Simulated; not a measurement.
# BN (F-43m):Mg_B-H (0), local modes and isotope shifts

Which modes are local to Mg_B-H in BN (F-43m), and how do they shift with mass?

Main program and level: unnamed code; plane-wave PAW DFT, r2SCAN; finite-displacement force constants among the atoms nearest to a defect, the others at rest.

## Step 1: The structure

The cell holds 65 atoms: 31 B, 32 N, 1 Mg and 1 H. Cell: a = 7.219 Å, b = 7.219 Å, c = 7.219 Å, α = 90.0°, β = 90.0°, γ = 90.0°. It derives from BN (space group F-43m). Nearest the centre at fractional (0.500, 0.500, 0.500): Mg57 at 0.05 Å, N53 at 1.80 Å, N31 at 1.80 Å, N46 at 1.81 Å, N8 at 1.87 Å, B60 at 2.58 Å, B58 at 2.58 Å, B50 at 2.58 Å.

As a file:

```xyz
65
Lattice="7.2195 0.0000 0.0000 0.0000 0.0000 -7.2195 0.0000 7.2195 0.0000" Properties=species:S:1:pos:R:3 pbc="T T T"
B     0.0076    0.0104   -0.0012
B    -0.0283    1.8175   -1.8083
B     1.8147    1.8175    0.0347
B     1.8147   -0.0255   -1.8083
N     0.8792    2.7362   -0.8728
N     0.8792    0.8819   -2.7270
N     2.7334    0.8819   -0.8728
N     2.5315    2.5342   -2.5250
B    -0.0060    3.6302    0.0125
B     0.0039    5.4359   -1.8000
B     1.8065    5.4359    0.0025
B     1.7551    3.6846   -1.7486
N     0.9108    6.3303   -0.9043
N     0.9063    4.5318   -2.7088
N     2.7153    4.5318   -0.8998
N     2.7190    6.3268   -2.7125
B    -0.0060   -0.0033   -3.6210
B     0.0039    1.8092   -5.4267
B     1.7551    1.7578   -3.6754
B     1.8065    0.0067   -5.4267
N     0.9063    2.7180   -4.5226
N     0.9108    0.9135   -6.3211
N     2.7153    0.9090   -4.5226
N     2.7190    2.7217   -6.3176
B     0.0004    3.6211   -3.6119
B    -0.0043    5.4263   -5.4171
B     1.7904    5.4515   -3.6529
B     1.7904    3.6621   -5.4423
N     0.8827    6.3497   -4.5183
N     0.8827    4.5274   -6.3405
N     2.5719    4.6542   -4.6451
N     2.7119    6.3469   -6.3377
B     3.6274   -0.0033    0.0125
B     3.6818    1.7578   -1.7486
B     5.4332    1.8092    0.0025
B     5.4332    0.0067   -1.8000
N     4.5291    2.7180   -0.8998
N     4.5291    0.9090   -2.7088
N     6.3275    0.9135   -0.9043
N     6.3241    2.7217   -2.7125
B     3.6184    3.6211    0.0060
B     3.6594    5.4515   -1.7840
B     5.4236    5.4263    0.0107
B     5.4487    3.6621   -1.7840
N     4.5247    6.3497   -0.8762
N     4.6515    4.6542   -2.5654
N     6.3469    4.5274   -0.8762
N     6.3441    6.3469   -2.7054
B     3.6184    0.0032   -3.6119
B     3.6594    1.7932   -5.4423
B     5.4487    1.7932   -3.6529
B     5.4236   -0.0016   -5.4171
N     4.6515    2.5746   -4.6451
N     4.5247    0.8854   -6.3405
N     6.3469    0.8854   -4.5183
N     6.3441    2.7146   -6.3377
Mg    3.5851    3.5879   -3.5787
B     3.5829    5.4383   -5.4291
B     5.4355    5.4383   -3.5764
B     5.4355    3.5856   -5.4291
N     4.5149    6.3257   -4.5084
N     4.5149    4.5176   -6.3165
N     6.3229    4.5176   -4.5084
N     6.3240    6.3267   -6.3175
H     1.9636    1.9663   -1.9572
```

The cell's shortest repeat is 7.2 Å.

## Step 2: Vibrational modes, charge 0

Displacing only the atoms next to the defect is far cheaper than the whole cell and serves for modes that stay there; each atom costs up to six self-consistent solves.

The 8 atoms nearest to the defect's light atom are displaced in turn, the others stay at rest.

phon.q0/input.yaml reads:

```yaml
crystal:
  lattice:
    - [7.21946078, 0.0, 0.0]
    - [0.0, 0.0, -7.21946078]
    - [0.0, 7.21946078, 0.0]
  atoms:
    - { symbol: B, position: [0.0010581287, 0.00016359271, 0.00143672653] }
    - { symbol: B, position: [-0.00391660113, 0.25047349075, 0.25174359093] }
    - { symbol: B, position: [0.25136599626, -0.0048087192, 0.25174399211] }
    - { symbol: B, position: [0.25136577367, 0.25047358188, -0.00353881975] }
    - { symbol: "N", position: [0.12178495716, 0.12089365662, 0.3789981681] }
    - { symbol: "N", position: [0.12178512938, 0.37773007852, 0.12216280099] }
    - { symbol: "N", position: [0.37862092034, 0.12089355671, 0.12216264509] }
    - { symbol: "N", position: [0.35064931163, 0.34975328291, 0.35102637112] }
    - { symbol: B, position: [-0.00083318429, -0.00172491942, 0.50282915828] }
    - { symbol: B, position: [0.00054342178, 0.24932840746, 0.75295048589] }
    - { symbol: B, position: [0.25022251597, -0.00034968806, 0.75295010892] }
    - { symbol: B, position: [0.24310049081, 0.24220610218, 0.51036590205] }
    - { symbol: "N", position: [0.12615909758, 0.12526503322, 0.87683298374] }
    - { symbol: "N", position: [0.12553530731, 0.37521323524, 0.62771987986] }
    - { symbol: "N", position: [0.37610848288, 0.12464026985, 0.62771954033] }
    - { symbol: "N", position: [0.37661471568, 0.37572113648, 0.87635119855] }
    - { symbol: B, position: [-0.00083354158, 0.50155813685, -0.00045603689] }
    - { symbol: B, position: [0.00054284484, 0.75167871792, 0.25060137675] }
    - { symbol: B, position: [0.24309988204, 0.50909598469, 0.24347822022] }
    - { symbol: B, position: [0.25022270039, 0.75167884449, 0.00092128325] }
    - { symbol: "N", position: [0.12553493363, 0.62644799729, 0.37648752949] }
    - { symbol: "N", position: [0.12615927802, 0.87555976586, 0.12653817063] }
    - { symbol: "N", position: [0.37610905332, 0.6264480395, 0.12591390367] }
    - { symbol: "N", position: [0.3766147265, 0.87507954091, 0.37699326163] }
    - { symbol: B, position: [6.19014e-05, 0.50030606315, 0.50157933011] }
    - { symbol: B, position: [-0.00059417247, 0.75035290551, 0.75162395008] }
    - { symbol: B, position: [0.24799871817, 0.5059829391, 0.75510842543] }
    - { symbol: B, position: [0.2479985819, 0.75383835825, 0.50725523118] }
    - { symbol: "N", position: [0.12226455164, 0.6258447132, 0.879519766] }
    - { symbol: "N", position: [0.12226414191, 0.87825123453, 0.62711653766] }
    - { symbol: "N", position: [0.3562388811, 0.64340853276, 0.64468065655] }
    - { symbol: "N", position: [0.37563063783, 0.8778607825, 0.87913101123] }
    - { symbol: B, position: [0.50245123067, -0.00172541425, -0.0004560395] }
    - { symbol: B, position: [0.50998884746, 0.24220593682, 0.24347876015] }
    - { symbol: B, position: [0.75257231512, -0.00035028077, 0.25060137018] }
    - { symbol: B, position: [0.75257262208, 0.24932841716, 0.00092133711] }
    - { symbol: "N", position: [0.62734140415, 0.12464014216, 0.37648743862] }
    - { symbol: "N", position: [0.62734182248, 0.37521366072, 0.12591417486] }
    - { symbol: "N", position: [0.87645409091, 0.12526481538, 0.12653779031] }
    - { symbol: "N", position: [0.8759734203, 0.37572131286, 0.37699348501] }
    - { symbol: B, position: [0.50120052396, -0.00083264176, 0.50157921634] }
    - { symbol: B, position: [0.50687647147, 0.24710625877, 0.75510773038] }
    - { symbol: B, position: [0.75124632488, -0.0014873852, 0.75162444477] }
    - { symbol: B, position: [0.75473013052, 0.24710623182, 0.50725506082] }
    - { symbol: "N", position: [0.62673861112, 0.1213723627, 0.87951993923] }
    - { symbol: "N", position: [0.64430099953, 0.35534693351, 0.64467897849] }
    - { symbol: "N", position: [0.87914256984, 0.12137211403, 0.62711683581] }
    - { symbol: "N", position: [0.87875314799, 0.37473519583, 0.87913087604] }
    - { symbol: B, position: [0.50120048561, 0.50030580472, 0.00044041613] }
    - { symbol: B, position: [0.50687696783, 0.7538378846, 0.24837765924] }
    - { symbol: B, position: [0.75473036849, 0.50598318179, 0.24837783399] }
    - { symbol: B, position: [0.75124544486, 0.75035242988, -0.00021545634] }
    - { symbol: "N", position: [0.64430252406, 0.64340850084, 0.35661833875] }
    - { symbol: "N", position: [0.62673790781, 0.87825112943, 0.12264255054] }
    - { symbol: "N", position: [0.87914235232, 0.62584433561, 0.12264275716] }
    - { symbol: "N", position: [0.87875293351, 0.87786052951, 0.37600965343] }
    - { symbol: Mg, position: [0.49659457028, 0.49570569208, 0.49697448669] }
    - { symbol: B, position: [0.49627752949, 0.75200844848, 0.75328064601] }
    - { symbol: B, position: [0.75290183309, 0.49538371721, 0.75328004432] }
    - { symbol: B, position: [0.75290233527, 0.7520084743, 0.49665658066] }
    - { symbol: "N", position: [0.62537367183, 0.62447909842, 0.87619430598] }
    - { symbol: "N", position: [0.62537442886, 0.87492000446, 0.62575346752] }
    - { symbol: "N", position: [0.8758154523, 0.62447956269, 0.62575313198] }
    - { symbol: "N", position: [0.87596569759, 0.87507135269, 0.87634471254] }
    - { symbol: H, position: [0.27199160601, 0.27110132977, 0.27236561866] }
  host:
    repeats: [2, 2, 2]
    atoms:
      - { symbol: B, position: [0.0, 0.0, 0.0] }
      - { symbol: B, position: [0.0, 0.5, 0.5] }
      # ... 6 more atoms of the perfect host
basis:
  ecutwfc: 500
  xc_grid: 2
hamiltonian:
  xc: r2scan
kpoints:
  mp_grid: { grid: [1, 1, 1] }
scf:
  occupations: { method: fermi_dirac, width: 0.01 }
  max_iter: 100
output: {}
checkpoint:
  read: "../q0.relax_smeared.run"
  write: "../phon.q0.run"
  compress: false
  write_wavefunctions: false
  write_every: 100000
phonons:
  supercell: [1, 1, 1]
  displaced_sites: [4, 5, 6, 7, 11, 18, 33, 64]
```

Command:

```bash
$ dft run input.yaml --threads 4 --pin off --max-ram 8478MiB --backend cpu --events-out ev --progress --plain --runs-dir out
```

Numbers of over 12 decimals in the logs are rounded to 6 here.

The program printed:

```text
[... repeated set-up lines and file paths are left out, and long positions are rounded to six places ...]
Warning: the atoms were moved onto the symmetric positions of the space group found under crystal.symmetry.tolerance 1.0e-5 (fractional; [...]
Warning: basis.xc_grid 2: finite-displacement phonons take 5 at the least, and a number is run as typed, so the frequencies can be off [figures from the program's tests cut]
Warning: checkpoint.read: the run can stay near the saved state's solution: 26 site(s) moved relative to the saved geometry (max |Δs| = 3.843e-6 fractional); [...]
Engine: dft, aarch64-unknown-linux-gnu
Pseudopotentials: kind: paw
Pseudopotential: B, paw, valence charge 3, recommended cutoff 500 eV (meta_gga), B.paw
Pseudopotential: N, paw, valence charge 5, recommended cutoff 500 eV (meta_gga), N.paw
Pseudopotential: Mg, paw, valence charge 10, recommended cutoff 500 eV (meta_gga), Mg.paw
Pseudopotential: H, paw, valence charge 1, recommended cutoff 500 eV (meta_gga), H.paw
Functional definition: r2SCAN
  parameter k0 = 0.174
  parameter k1 = 0.065
  parameter a1 = 4.9479
  exchange = r2scan_x(k0 = k0, k1 = k1, a1 = a1)
  correlation = r2scan_c
Crystal: 65 atoms, lattice volume = 376.283 Å³
Basis set: ecut = 500 eV, 9627 PW (Γ), exchange–correlation on 108×108×108 points (8 copies of the dense FFT grid, shifted against one another)
Bands: 197, of which v1, the nominal top of the filled ones, is band 132 counted from 1 (131 counted from 0)
Symmetry: 6 space group operations
k-points: 1
Non-local potential: B, projectors of the file, l = 0: 2, l = 1: 2, l = 2: 1
Non-local potential: N, projectors of the file, l = 0: 2, l = 1: 2, l = 2: 1
Non-local potential: Mg, projectors of the file, l = 0: 3, l = 1: 2, l = 2: 1
Non-local potential: H, projectors of the file, l = 0: 2, l = 1: 1
PAW form: soft (Blöchl's): semilocal exchange-correlation on the pseudo side does not see the compensation charge
PAW frozen core: B, regenerated for the run's functional (the file was generated under x = pbe(κ = 0.804, μ = 0.219515), c = pbe(β = 0.066725))
PAW frozen core: N, regenerated for the run's functional (the file was generated under x = pbe(κ = 0.804, μ = 0.219515), c = pbe(β = 0.066725))
PAW frozen core: Mg, regenerated for the run's functional (the file was generated under x = pbe(κ = 0.804, μ = 0.219515), c = pbe(β = 0.066725))
PAW one-centre angular grid: B, 302 points (default); XC on 160 Gauss nodes
PAW one-centre angular grid: N, 302 points (default); XC on 160 Gauss nodes
PAW one-centre angular grid: Mg, 302 points (default); XC on 224 Gauss nodes
PAW one-centre angular grid: H, 302 points (default); XC on 160 Gauss nodes
Initial density: read from a saved state, or passed on in memory by an earlier SCF of this step, an earlier step, the calling program or the single point that the run made first, carried with its atoms to this geometry
Initial wavefunctions: pseudopotential atomic-orbital guess
Functional: x = r2scan, c = r2scan; τ floored in thin density (d = 2e-4 eV/Å³)
iter 1 solved again at ethr=1.56e-8 eV; its pass at ethr=3.10e-3 eV (dr2=4.11e-5 eV) is discarded
SCF iter   1: F=—  HF=-19183.988442 eV  |F-HF|=—  |Δ(HF+E_count)|=         —  Δρ=1.76e-6  dr2=6.09e-9  dr2_τ=8.69e-8  ethr=1.56e-8  ⟨swp⟩=11.0  Hψ=1718  notcnv=0
preconditioner: auto → Resta (q_TF=auto, 2.572 Å⁻¹)  ε∞=3.6  [insulator: Δε(μ)=4.476 eV  Ē_g=18.991 eV  σ=0.010 eV  W_gap=1.00  n_scr=92 (ndim 8)  ℏωp=30.6 eV  f_vac=0.000  D(μ)=0.00/eV (n_scr^D=0)  ε∞_Penn≈3.6]
SCF iter   2: F=—  HF=-19183.989318 eV  |F-HF|=—  |Δ(HF+E_count)|=   8.76e-4  Δρ=9.74e-7  dr2=1.92e-9  dr2_τ=1.84e-10  ethr=2.31e-12  ⟨swp⟩=4.0  Hψ=503  notcnv=0
SCF iter   3: F=—  HF=-19183.989318 eV  |F-HF|=—  |Δ(HF+E_count)|=   1.15e-9  Δρ=3.18e-7  dr2=2.66e-10  dr2_τ=9.78e-11  ethr=1.00e-12  ⟨swp⟩=2.0  Hψ=329  notcnv=0
[...]
SCF 4 converged in 4 iterations: F = -19183.989260 eV  dr2 = 6.79e-13
[...]
SCF 5 converged in 7 iterations: F = -19183.989177 eV  dr2 = 3.46e-12
[...]
SCF 6 converged in 4 iterations: F = -19183.989178 eV  dr2 = 1.50e-12
Symmetry: 1 space group operations
[...]
SCF 7 converged in 7 iterations: F = -19183.989196 eV  dr2 = 1.34e-12
[...]
SCF 8 converged in 4 iterations: F = -19183.989196 eV  dr2 = 2.65e-12
[...]
SCF 9 converged in 7 iterations: F = -19183.989203 eV  dr2 = 2.44e-12
[...]
SCF 10 converged in 4 iterations: F = -19183.989204 eV  dr2 = 1.82e-12
[...]
SCF 11 converged in 7 iterations: F = -19183.989217 eV  dr2 = 2.37e-12
[...]
SCF 12 converged in 4 iterations: F = -19183.989214 eV  dr2 = 2.44e-12
[...]
SCF 13 converged in 7 iterations: F = -19183.989208 eV  dr2 = 2.59e-12
[...]
SCF 14 converged in 4 iterations: F = -19183.989209 eV  dr2 = 1.56e-12
SCF converged after 2 iterations
Free energy (F): -19183.989318 eV
Harris-Foulkes:  -19183.989318 eV  (|F-HF|=7.28e-12)
Internal energy: -19183.989318 eV  (E = F + TS)
E sigma→0 (E₀):  -19183.989318 eV
Fermi energy:    13.911669 eV
--- Per-component energies (eV) ---
  E_band       = 482.451085
  E_kinetic    = 6056.183020
  E_local      = -7074.826806  (includes V_loc(G=0)·N_el)
  E_nonlocal   = 1880.857520
  E_hartree    = 2148.227866
  E_xc         = -2974.023950
  E_vxc        = -4121.060745  (∫ρ·V_xc dr)
  E_paw        = -6922.393956  (= ΣΔE_a)
  E_vpaw       = -781.344625  (= ΣTr[D̂ρ^β])
  E_aug_tail   = 0.000078  (compensation charges beyond the density's cutoff)
  E_vtau       = 226.186889  (kinetic-family band-sum trace: ∫τ·v_τ [+ j·A + Jᵃ·Aᵃ] dr)
  E_ewald      = -12296.469112
  E_core_change = -1.543979  (= ΣΔE_core)
  E_smearing   = -0.000000  (= −TS)
  E_closure    = 0.000000  (closes the sum)
  Σ components = -19183.989318   (vs F -19183.989318, Δ=0.00e0)
--- Forces (eV/Å), atoms counted from 1 ---
  atom   1  B      0.00018260     0.00018260    -0.00018260
  atom   2  B     -0.00032977    -0.00012346     0.00012346
  [... 5 atoms left out ...]
  atom   8  N     -0.00022148    -0.00022148     0.00022148
  [... 19 atoms left out ...]
  atom  28  B      0.00019129    -0.00009639     0.00007855
  [... 2 atoms left out ...]
  atom  31  N      0.00048765     0.00011965    -0.00011965
  [... 14 atoms left out ...]
  atom  46  N      0.00011965     0.00011965    -0.00048765
  [... 3 atoms left out ...]
  atom  50  B     -0.00009639     0.00019129     0.00007855
  [... 2 atoms left out ...]
  atom  53  N      0.00011965     0.00048765    -0.00011965
  [... 3 atoms left out ...]
  atom  57  Mg     0.00048341     0.00048341    -0.00048341
  atom  58  B     -0.00005437    -0.00005455     0.00005455
  atom  59  B     -0.00005455    -0.00005455     0.00005437
  atom  60  B     -0.00005455    -0.00005437     0.00005455
  [... 5 atoms left out ...]
  max |Σ_I F_I| component: 7.12e-3 eV/Å
--- Band table (eV) ---
  k-point 0: bands = ["-63.7945", "-29.0051", "-28.9284", "-28.9284", [... 189 left out ...] "24.6324", "24.7584", "24.8008", "24.8008"]
--- Phonons: 12 displaced members + reference (amplitude 0.0025 Å, Σ member SCF iterations 66) ---
  symmetry images taken by strict's conditions (phonons.symmetry_images: auto; settled by no image being taken that strict refuses)
  force constants formed among 8 of 65 sites (N 4, N 5, N 6, N 7, B 11, B 18, B 33, H 64); the other 57 at rest. The modes move the named sites alone.
  the frequencies, the zero-point energy and the sums are of the block with the acoustic sum rule laid on its rows. Row sums over every site: 4.2e-2 eV/Å² at the most
  transpose residual: 5.2e-4 eV/Å²
  largest component of a force at the reference: 5.4e-4 eV/Å on a named site, 7.4e-4 eV/Å on a site at rest
  frequencies among the named sites at Γ of the cell (cm⁻¹): 604.42 604.42 668.16 668.16 686.28 743.28 769.91 769.91 816.80 816.80 820.31 877.00 877.00 921.15 939.69 955.35 955.35 1016.19 1035.14 1035.14 1100.86 1239.83 1239.83 3707.90
  unstable modes among the named sites: 0
  frequencies as built, with no sum rule (cm⁻¹): 604.37 604.37 668.26 668.26 686.32 743.63 770.23 770.23 816.89 816.89 820.57 877.26 877.26 921.17 939.82 955.47 955.47 1016.25 1035.21 1035.21 1100.96 1239.77 1239.77 3707.92
  zero-point energy: 1.479683 eV/cell   skipped modes (ω ≤ 0): 0
  not written: the harmonic force-constant file, the file of eigenvectors (these modes' are written with the force constants), the density of states and the dispersion, which are of every site
```

Elapsed: 46 s, on 4 threads of Arm Neoverse V1, shared host; peak memory 0.72 GiB.

Frequencies (cm⁻¹): 604, 604, 668, 668, 686, 743, 770, 770, 817, 817, 820, 877, 877, 921, 940, 955, 955, 1016, 1035, 1035, 1101, 1240, 1240, 3708.

The highest modes, neighbours within 0.3 cm⁻¹ together, with the atoms that hold the largest share of the mass-weighted motion:

```
mode (cm⁻¹)  modes  mostly on  share
       3708      1        H65   0.94
       1240      2        H65   0.61
       1101      1  4 N atoms   0.71
       1035      2  3 B atoms   0.73
       1016      1  3 B atoms   0.61
        955      2  3 N atoms   0.61
        940      1  3 B atoms   0.81
        921      1  3 B atoms   0.72
```

Displacements in the mode at 3708 cm⁻¹, the longest set to 1:

```
atom      x      y      z
 H65  -0.58  -0.58   0.58
  N8   0.04   0.04  -0.04
```

The same force constants with one atom's mass changed (harmonic; one of equivalent atoms and modes; a selection: the three modes with most weight on each atom were tried, and rows pass where the shift fits the atom's share). 0.113 u is the muon, whose zero-point motion makes the harmonic value poor.

```
atom  mass (u)  new mass (u)  mode (cm⁻¹)  with the new mass (cm⁻¹)  old over new
 H65     1.008         0.113         3708                     10769         0.344
 H65     1.008         2.014         3708                      2705         1.371
 H65     1.008         2.014         1240                      1079         1.149
 H65     1.008         3.016         3708                      2280         1.626
  N6    14.007        15.000          955                       942         1.014
  N6    14.007        15.000          877                       865         1.014
  N6    14.007        15.000          770                       762         1.010
  N8    14.007        15.000          686                       678         1.012
  N8    14.007        15.000          604                       593         1.020
```

## Step 3: Summary of results

```yaml
atoms_displaced: 8
highest_modes: 3708, 1240 (2 modes), 1101, 1035 (2 modes) cm⁻¹
highest_mode_lies_on: H65, share 0.94
```

The highest mode among the displaced atoms lies at 3708 cm⁻¹, with a share of 0.94 on H65. More than 3 % above the host's highest zone-centre mode (1274 cm⁻¹, from a linear-response run of the host's unit cell, which may be at another functional or a lower cutoff, so it is good to some per cent) lie 3708 cm⁻¹ (H65). A mode above the host's spectrum can't spread into the crystal, and holding atoms can only lower the highest mode, so that one is local unless the host has higher modes off the zone centre. In the relaxed cell the nearest neighbours of H65 are N8 at 0.98 Å, N6 at 1.72 Å and N7 at 1.72 Å. Deuterium moves the 3708 cm⁻¹ mode to 2705 cm⁻¹, a ratio of 1.371 against √2 = 1.414 for a hydrogen on a fixed wall. These values are harmonic: anharmonicity lowers a free stretch of hydrogen by some per cent, and for hydrogen in a short hydrogen bond or a bridge it is much larger. Limits: harmonic modes at zero temperature, the far atoms held, one cell of 65 atoms sampled at the zone centre, and r2SCAN's own bond lengths, which move frequencies by a few per cent. The run warns that the grid of the exchange–correlation energy is coarse for finite displacements.

[Logs are printed without paths, hosts, clocks, repeated set-up lines and the standing remarks that a program may print on its own settings, such as how far it seeks lower states.]

[Hosts, paths, dates, database ids (printed as entryN), source tags and the programs' standing remarks are cut or masked in the printed files.]

[For some hosts the program warned that the k-mesh of the response run may be too coarse for force constants and the static dielectric constant; such warnings are not shown here.]
